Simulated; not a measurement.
# Simulated STM of Al(322), part 3 of 4

Aim: Tersoff-Hamann images and vacuum spectra of Al(322).

Plane-wave DFT, PBE-D3(BJ), built-in PAW (the session's first sound run).

So far, work function, upper face (eV): step 2 (relaxation) 4.08; step 3 (images and spectra) 4.06.

### Step 4. Another functional: hamiltonian.xc = "rpbe"

This step: plane-wave DFT, RPBE, built-in PAW; Tersoff-Hamann images, but for the change named below.

The geometry is kept and the functional is RPBE; other changes against the main runs: but for the change named below files and no dispersion term, which doesn't act on the electrons.

The input, input.yaml:

```yaml
crystal:
  lattice:
    - [2.86378246, 0.0, 0.0]
    - [0.0, 11.80767759, 0.0]
    - [0.0, 0.0, 25.8404235326]
  atoms:
    - { symbol: Al, position: [0.5, 0.38235294, 0.3289419769] }
    - { symbol: Al, position: [0.0, 0.17647059, 0.3479484239] }
    - { symbol: Al, position: [0.5, 0.97058824, 0.3669548709] }
    - { symbol: Al, position: [0.0, 0.76470588, 0.3859613179] }
    - { symbol: Al, position: [0.5, 0.55882353, 0.4049677649] }
    - { symbol: Al, position: [0.0, 0.35294118, 0.4239742119] }
    - { symbol: Al, position: [0.5, 0.1475054772, 0.4419796765] }
    - { symbol: Al, position: [0.0, 0.9401582183, 0.4604789385] }
    - { symbol: Al, position: [0.5, 0.732720674, 0.4793084647] }
    - { symbol: Al, position: [0.0, 0.5251760231, 0.4998683067] }
    - { symbol: Al, position: [0.5, 0.321186409, 0.5168047631] }
    - { symbol: Al, position: [0.0, 0.1158711153, 0.5342253334] }
    - { symbol: Al, position: [0.5, 0.9088339762, 0.5517873711] }
    - { symbol: Al, position: [0.0, 0.7013924484, 0.5703579399] }
    - { symbol: Al, position: [0.5, 0.4913640694, 0.5964306892] }
    - { symbol: Al, position: [0.0, 0.2872159943, 0.6111715878] }
    - { symbol: Al, position: [0.5, 0.0835486029, 0.6283710714] }
    - { symbol: Al, position: [0.0, 0.8791241225, 0.6443412237] }
    - { symbol: Al, position: [0.5, 0.6762654159, 0.6628334996] }
kpoints:
  mp_grid: { grid: [20, 6, 1] }
hamiltonian:
  xc: rpbe
scf:
  occupations: { method: fermi_dirac, width: 0.05 }
  convergence: { dr2_threshold: 1.0e-09 }
  n_extra_bands: 36
efield:
  axis: 3
  dipole_correction: true
  ramp_position: 0.97
  ramp_width: 0.06
output:
  band_densities: [{ e_range: [-0.5, 0] }, { e_range: [0, 0.5] }]
  write_potential: true
  write_density: true
  volumetric_format: npy
```

Command:

```sh
dft run input.yaml --threads 2 --pin off --max-ram 3072MiB --backend cpu --events-out ev --progress --plain --runs-dir out
```

Numbers of over 12 decimals in the logs are rounded to 6 here.

Output:

```text
[...]
Crystal: 19 atoms, lattice volume = 873.784 Å³
Basis set: ecut = 420 eV, 17077 PW (Γ)
Bands: 65, of which v1, the nominal top of the filled ones, is band 29 counted from 1 (28 counted from 0)
Symmetry: 2 space group operations
[...]
k-points: 44 of 120 (time reversal used)
[...]
SCF iter   1: F=—  HF=-10264.880716 eV  |F-HF|=—  |Δ(HF+E_count)|=         —  Δρ=1.58e-3  dr2=9.78e-2  ethr=1.77e-3  p=-0.002 e·Å  D=-4.09e-4 V/Å  ΔV_dip=0.01 eV  dr2_dipole=1.98e-4  V_vac-E_F(+/−)=3.90/3.88 eV  ⟨swp⟩=8.2  Hψ=15632  notcnv=0  defer=784
[...]
SCF iter   8: F=-10264.866979 eV  HF=-10264.866979 eV  |F-HF|=2.18e-10  |Δ(HF+E_count)|=   5.69e-9  Δρ=1.21e-7  dr2=3.65e-10  ethr=1.75e-12  p=0.002 e·Å  D=4.33e-4 V/Å  ΔV_dip=-0.01 eV  dr2_dipole=3.89e-13  V_vac-E_F(+/−)=3.99/4.00 eV  ⟨swp⟩=33.8  Hψ=24065  notcnv=0
the search or the solves at the SCF's close seem to have found levels that the self-consistency loop had missed (the run counts 1). By its estimate they hold under 1e-12 electrons; where the run keeps them, the occupations were computed again with them
SCF 1 converged in 8 iterations: F = -10264.866979 eV  dr2 = 3.65e-10
[...]
SCF converged after 8 iterations
Free energy (F): -10264.866979 eV
[...]
Internal energy: -10264.802798 eV  (E = F + TS)
E sigma→0 (E₀):  -10264.834889 eV
Entropy (-TS):   -0.064181 eV (-3.378 meV/atom)
Fermi energy:    0.372779 eV
Dipole field:    D = 0.000433 V/Å  (p = 0.002091 e·Å, saw-weighted, corrected)
Work function:   Φ+ = 3.9926 eV   Φ− = 4.0038 eV
[...]
--- Band table (eV; the first three rows and the last of 44) ---
  k-point 0: bands = [... 25 lower, -0.4027, -0.1778, 0.0021, 0.2699, 0.5373, 1.3553, 1.4986, 1.6707, ... 32 higher]
  k-point 1: bands = [... 25 lower, -0.2500, -0.0506, 0.1741, 0.5240, 0.6912, 0.9615, 1.3652, 1.9717, ... 32 higher]
  k-point 2: bands = [... 25 lower, -0.1270, 0.1218, 0.4010, 0.7978, 0.8736, 1.1915, 1.5121, 2.0346, ... 32 higher]
  k-point 43: bands = [... 25 lower, -0.5166, -0.1313, -0.1287, 0.0702, 0.0850, 0.4383, 0.4834, 0.5411, ... 32 higher]
--- Band densities, each state counted as filled ---
  window                                       electrons  max residual (eV)  cut levels
  e_range: [-0.5, 0]                            4.466667             8.4e-6           0
  e_range: [0, 0.5]                             4.266667             3.3e-4           0
```

It took 3.9 min on 2 threads of Arm Neoverse V1, shared host; peak memory 2.9 GiB.

This step gave:

```yaml
energy_at_zero_smearing: -10264.8349 eV
work_function_upper_face: 3.993 eV
dipole_along_the_normal: 0.002091 e·Å
decay_constant_at_minus_0p5_v: 1.093 Å⁻¹
decay_constant_at_plus_0p5_v: 1.038 Å⁻¹
```

Tip height over the top atom over a1 and a2. Constant current at the density 9.516e-05 e/Å^3, sample bias -0.5 V.

Ten even steps from '0' (2.17 Å) to '9' (3.45 Å):
```
66655555555555555566
66666666666666666666
66666666666666666666
66666666666666666666
77777777777777777777
88888888888888888888
88888999999999998888
99999999999999999999
99999999999999999999
99999999999999999999
88888888888888888888
77777777777777777777
55555555555555555555
22222333333333332222
00000001111111000000
00000000000000000000
00000000000000000000
11111111111111111111
22222222222222222222
22222222222222222222
33333333333333333333
33444444444444444443
44444444444444444444
44444444444444444444
55555555555555555555
55555555555555555555
55555555555555555555
```
Columns: a1 from 0 to 0.95; rows upwards: a2 from 0 to 0.975.

Tip height over the top atom over a1 and a2. Constant current at the density 1.372e-04 e/Å^3, sample bias +0.5 V.

Ten even steps from '0' (2.06 Å) to '9' (3.45 Å):
```
77777777777777777777
77777777777777777777
88888888888888888888
88888888888888888888
88888888888888888888
99999999999999999999
99999999999999999999
99999999999999999999
99999999999999999999
88889999999999999888
77778888888888888777
66666666666666666666
33344444444444444433
11111122222222211111
00000000000000000000
00000000000000000000
00000000000000000000
11111100000000011111
11111111111111111111
22222222111112222222
22222222222222222222
33333333333333333333
33344444444444444433
44444444444444444444
55555555555555555555
55555566666666655555
66666666666666666666
```
Columns: a1 from 0 to 0.95; rows upwards: a2 from 0 to 0.975.

The work function comes to 3.99 eV, -0.07 eV from the first level.

### Step 5. Another functional: hamiltonian.xc = "lda"

This step: plane-wave DFT, LDA, built-in PAW; Tersoff-Hamann images, but for the change named below.

The geometry is kept and the functional is LDA; other changes against the main runs: but for the change named below files and no dispersion term, which doesn't act on the electrons.

Changes to input.yaml since step 4:

```diff
@@ -28,3 +28,3 @@
 hamiltonian:
-  xc: rpbe
+  xc: lda
 scf:
```

Output:

```text
[...]
Crystal: 19 atoms, lattice volume = 873.784 Å³
Basis set: ecut = 420 eV, 17077 PW (Γ)
Bands: 65, of which v1, the nominal top of the filled ones, is band 29 counted from 1 (28 counted from 0)
Symmetry: 2 space group operations
[...]
k-points: 44 of 120 (time reversal used)
[...]
SCF iter   1: F=—  HF=-9740.029934 eV  |F-HF|=—  |Δ(HF+E_count)|=         —  Δρ=2.38e-3  dr2=1.87e-1  ethr=1.77e-3  p=-0.002 e·Å  D=-4.09e-4 V/Å  ΔV_dip=0.01 eV  dr2_dipole=8.62e-5  V_vac-E_F(+/−)=4.20/4.19 eV  ⟨swp⟩=8.2  Hψ=15739  notcnv=0  defer=769
[...]
SCF iter   9: F=-9740.003492 eV  HF=-9740.003492 eV  |F-HF|=2.00e-11  |Δ(HF+E_count)|=  1.82e-11  Δρ=4.56e-8  dr2=5.25e-11  ethr=1.75e-12  p=0.001 e·Å  D=3.05e-4 V/Å  ΔV_dip=-0.01 eV  dr2_dipole=1.13e-13  V_vac-E_F(+/−)=4.22/4.23 eV  ⟨swp⟩=30.7  Hψ=21671  notcnv=0
SCF 1 converged in 9 iterations: F = -9740.003492 eV  dr2 = 5.25e-11
[...]
SCF converged after 9 iterations
Free energy (F): -9740.003492 eV
[...]
Internal energy: -9739.938640 eV  (E = F + TS)
E sigma→0 (E₀):  -9739.971066 eV
Entropy (-TS):   -0.064851 eV (-3.413 meV/atom)
Fermi energy:    0.117629 eV
Dipole field:    D = 0.000305 V/Å  (p = 0.001473 e·Å, saw-weighted, corrected)
Work function:   Φ+ = 4.2250 eV   Φ− = 4.2329 eV
[...]
--- Band table (eV; the first three rows and the last of 44) ---
  k-point 0: bands = [... 25 lower, -0.6307, -0.4473, -0.2563, 0.0021, 0.2677, 1.0885, 1.2148, 1.4192, ... 32 higher]
  k-point 1: bands = [... 25 lower, -0.4964, -0.2930, -0.0966, 0.2547, 0.4125, 0.7006, 1.1107, 1.6946, ... 32 higher]
  k-point 2: bands = [... 25 lower, -0.4095, -0.1434, 0.1570, 0.5350, 0.6170, 0.9197, 1.2655, 1.7916, ... 32 higher]
  k-point 43: bands = [... 25 lower, -0.7867, -0.4136, -0.3789, -0.1598, -0.1506, 0.1517, 0.1887, 0.2439, ... 32 higher]
--- Band densities, each state counted as filled ---
  window                                       electrons  max residual (eV)  cut levels
  e_range: [-0.5, 0]                            4.383333             6.0e-6           0
  e_range: [0, 0.5]                             4.566667             4.3e-4           0
```

Elapsed: 3.9 min, on 2 threads; peak memory 2.8 GiB.

Numbers from this step:

```
energy at zero smearing   : -9739.9711 eV
work function, upper face : 4.225 eV
dipole along the normal   : 0.001473 e·Å
decay constant at -0.5 V  : 1.136 Å⁻¹
decay constant at +0.5 V  : 1.083 Å⁻¹
```

Tip height over the top atom over a1 and a2. Constant current at the density 8.774e-05 e/Å^3, sample bias -0.5 V.

Ten even steps from '_' (2.21 Å) to '@' (3.43 Å):
```
******++++++++++++++++++++++++++++++****
****************************************
****************************************
##########**********************########
########################################
%%%%%%%%%%%%%%%%%%%%%%%%%%%%%%%%%%%%%%%%
%%%%%%%%@@@@@@@@@@@@@@@@@@@@@@@@@@%%%%%%
@@@@@@@@@@@@@@@@@@@@@@@@@@@@@@@@@@@@@@@@
@@@@@@@@@@@@@@@@@@@@@@@@@@@@@@@@@@@@@@@@
@@@@@@@@@@@@@@@@@@@@@@@@@@@@@@@@@@@@@@@@
%%%%%%%%%%%%%%%%%%%%%%%%%%%%%%%%%%%%%%%%
########################################
++++++++++++++++++++++++++++++++++++++++
::::::::::::::--------------::::::::::::
__________________......________________
________________________________________
________________________________________
........................................
::::::::::::::..............::::::::::::
::::::::::::::::::::::::::::::::::::::::
----------------------------------------
----------------------------------------
========================================
========================================
++++++++++++++++++++++++++++++++++++++++
++++++++++++++++++++++++++++++++++++++++
++++++++++++++++++++++++++++++++++++++++
```
Columns: a1 from 0 to 0.95; rows upwards: a2 from 0 to 0.975.

Tip height over the top atom over a1 and a2. Constant current at the density 1.382e-04 e/Å^3, sample bias +0.5 V.

Ten even steps from '_' (2.10 Å) to '@' (3.44 Å):
```
****************************************
########################################
%%%%%%%%%%%%%%%%%%%%%%%%%%%%%%%%%%%%%%%%
%%%%%%%%%%%%%%%%%%%%%%%%%%%%%%%%%%%%%%%%
%%%%%%%%%%%%%%%%%%%%@@%%%%%%%%%%%%%%%%%%
@@@@@@@@@@@@@@@@@@@@@@@@@@@@@@@@@@@@@@@@
@@@@@@@@@@@@@@@@@@@@@@@@@@@@@@@@@@@@@@@@
@@@@@@@@@@@@@@@@@@@@@@@@@@@@@@@@@@@@@@@@
@@@@@@@@@@@@@@@@@@@@@@@@@@@@@@@@@@@@@@@@
%%%%%%%%@@@@@@@@@@@@@@@@@@@@@@@@@@%%%%%%
##########%%%%%%%%%%%%%%%%%%%%%%########
****************************************
------==============================----
............::::::::::::::::::..........
________________________________________
________________________________________
________________________________________
________________________________________
........................................
........................................
::::::::::::::::::::::::::::::::::::::::
::::::::::----------------------::::::::
----------------------------------------
========================================
======++++++++++++++++++++++++++++++====
++++++++++++++++++++++++++++++++++++++++
****************************************
```
Columns: a1 from 0 to 0.95; rows upwards: a2 from 0 to 0.975.

The work function comes to 4.22 eV, +0.16 eV from the first level.

### Step 6. A changed input

This step: plane-wave DFT, PBE-D3(BJ), built-in PAW; Tersoff-Hamann images.

A run with a changed input: it repeats the earlier run that gave the images with kpoints.mp_grid.grid from [20, 6, 1] to [5, 2, 1]; its output block differs too.

Changes to input.yaml since step 5:

```diff
@@ -26,5 +26,6 @@
 kpoints:
-  mp_grid: { grid: [20, 6, 1] }
+  mp_grid: { grid: [5, 2, 1] }
 hamiltonian:
-  xc: lda
+  xc: pbe
+  dispersion: d3bj
 scf:
```

Output:

```text
[...]
Crystal: 19 atoms, lattice volume = 873.784 Å³
Basis set: ecut = 420 eV, 17077 PW (Γ)
Bands: 65, of which v1, the nominal top of the filled ones, is band 29 counted from 1 (28 counted from 0)
Symmetry: 2 space group operations
[...]
k-points: 6 of 10
[...]
SCF iter   1: F=—  HF=-10213.626676 eV  |F-HF|=—  |Δ(HF+E_count)|=         —  Δρ=1.46e-3  dr2=8.40e-2  ethr=1.77e-3  p=-0.002 e·Å  D=-4.09e-4 V/Å  ΔV_dip=0.01 eV  dr2_dipole=8.14e-5  V_vac-E_F(+/−)=3.97/3.96 eV  ⟨swp⟩=8.3  Hψ=2159  notcnv=0  defer=99
[...]
SCF iter   9: F=-10213.618432 eV  HF=-10213.618432 eV  |F-HF|=3.64e-11  |Δ(HF+E_count)|=  9.33e-10  Δρ=5.84e-8  dr2=5.06e-11  ethr=1.75e-12  p=0.001 e·Å  D=2.22e-4 V/Å  ΔV_dip=-0.01 eV  dr2_dipole=3.89e-15  V_vac-E_F(+/−)=4.09/4.09 eV  ⟨swp⟩=50.7  Hψ=3374  notcnv=0
SCF 1 converged in 9 iterations: F = -10213.618432 eV  dr2 = 5.06e-11
[...]
SCF converged after 9 iterations
Free energy (F): -10213.618432 eV
[...]
Internal energy: -10213.557896 eV  (E = F + TS)
E sigma→0 (E₀):  -10213.588164 eV
Entropy (-TS):   -0.060536 eV (-3.186 meV/atom)
Fermi energy:    0.288214 eV
Dipole field:    D = 0.000222 V/Å  (p = 0.001074 e·Å, saw-weighted, corrected)
Work function:   Φ+ = 4.0885 eV   Φ− = 4.0943 eV
[...]
--- Band table (eV; the first three rows and the last of 6) ---
  k-point 0: bands = [... 25 lower, -0.4968, -0.2919, -0.1191, 0.1636, 0.4241, 1.2347, 1.3921, 1.5657, ... 32 higher]
  k-point 1: bands = [... 25 lower, -0.8321, 0.0159, 0.6639, 0.8236, 1.0335, 1.3841, 1.4485, 1.8972, ... 32 higher]
  k-point 2: bands = [... 25 lower, 0.1388, 0.3377, 0.4114, 0.5200, 0.8074, 1.0640, 1.2158, 1.4982, ... 32 higher]
  k-point 5: bands = [... 25 lower, -0.7435, -0.5431, -0.4453, -0.3247, -0.2837, 0.1938, 0.3071, 0.5190, ... 32 higher]
--- Band densities, each state counted as filled ---
  window                                       electrons  max residual (eV)  cut levels
  e_range: [-0.5, 0]                            2.600000             4.3e-6           0
  e_range: [0, 0.5]                             4.000000             2.9e-5           0
```

The job ended after 30 s (2 threads; peak memory 1.1 GiB).

```
                                    quantity  this run  earlier run  difference
              work function, upper face (eV)     4.089        4.063       0.026
               dipole along the normal (e·Å)  0.001074     0.001844     -7.7e-4
              decay constant at -0.5 V (Å⁻¹)     1.119        1.109       0.010
corrugation at -0.5 V, setpoint from 3 Å (Å)     1.319        1.259       0.060
              decay constant at +0.5 V (Å⁻¹)     1.044        1.055      -0.011
corrugation at +0.5 V, setpoint from 3 Å (Å)     1.370        1.380      -0.010
```

What moves beyond 0.01 in its unit (for the dipole 0.5 % and 5e-5 e·Å, for corrugations under 0.1 Å a tenth of their size): dipole along the normal (-0.00077 e·Å), corrugation at -0.5 V, setpoint from 3 Å (+0.0599 Å), work function, upper face (+0.0259 eV), decay constant at +0.5 V (-0.0105 Å⁻¹) and decay constant at -0.5 V (+0.0103 Å⁻¹), among others.

The change shows in the results, which are not taken further.

(Part 3 of 4 ends here.)

[Logs are printed without paths, hosts, clocks, repeated set-up lines and the standing remarks that a program may print on its own settings, such as how far it seeks lower states.]

[Hosts, paths, dates, database ids (printed as entryN), source tags and the programs' standing remarks are cut or masked in the printed files.]
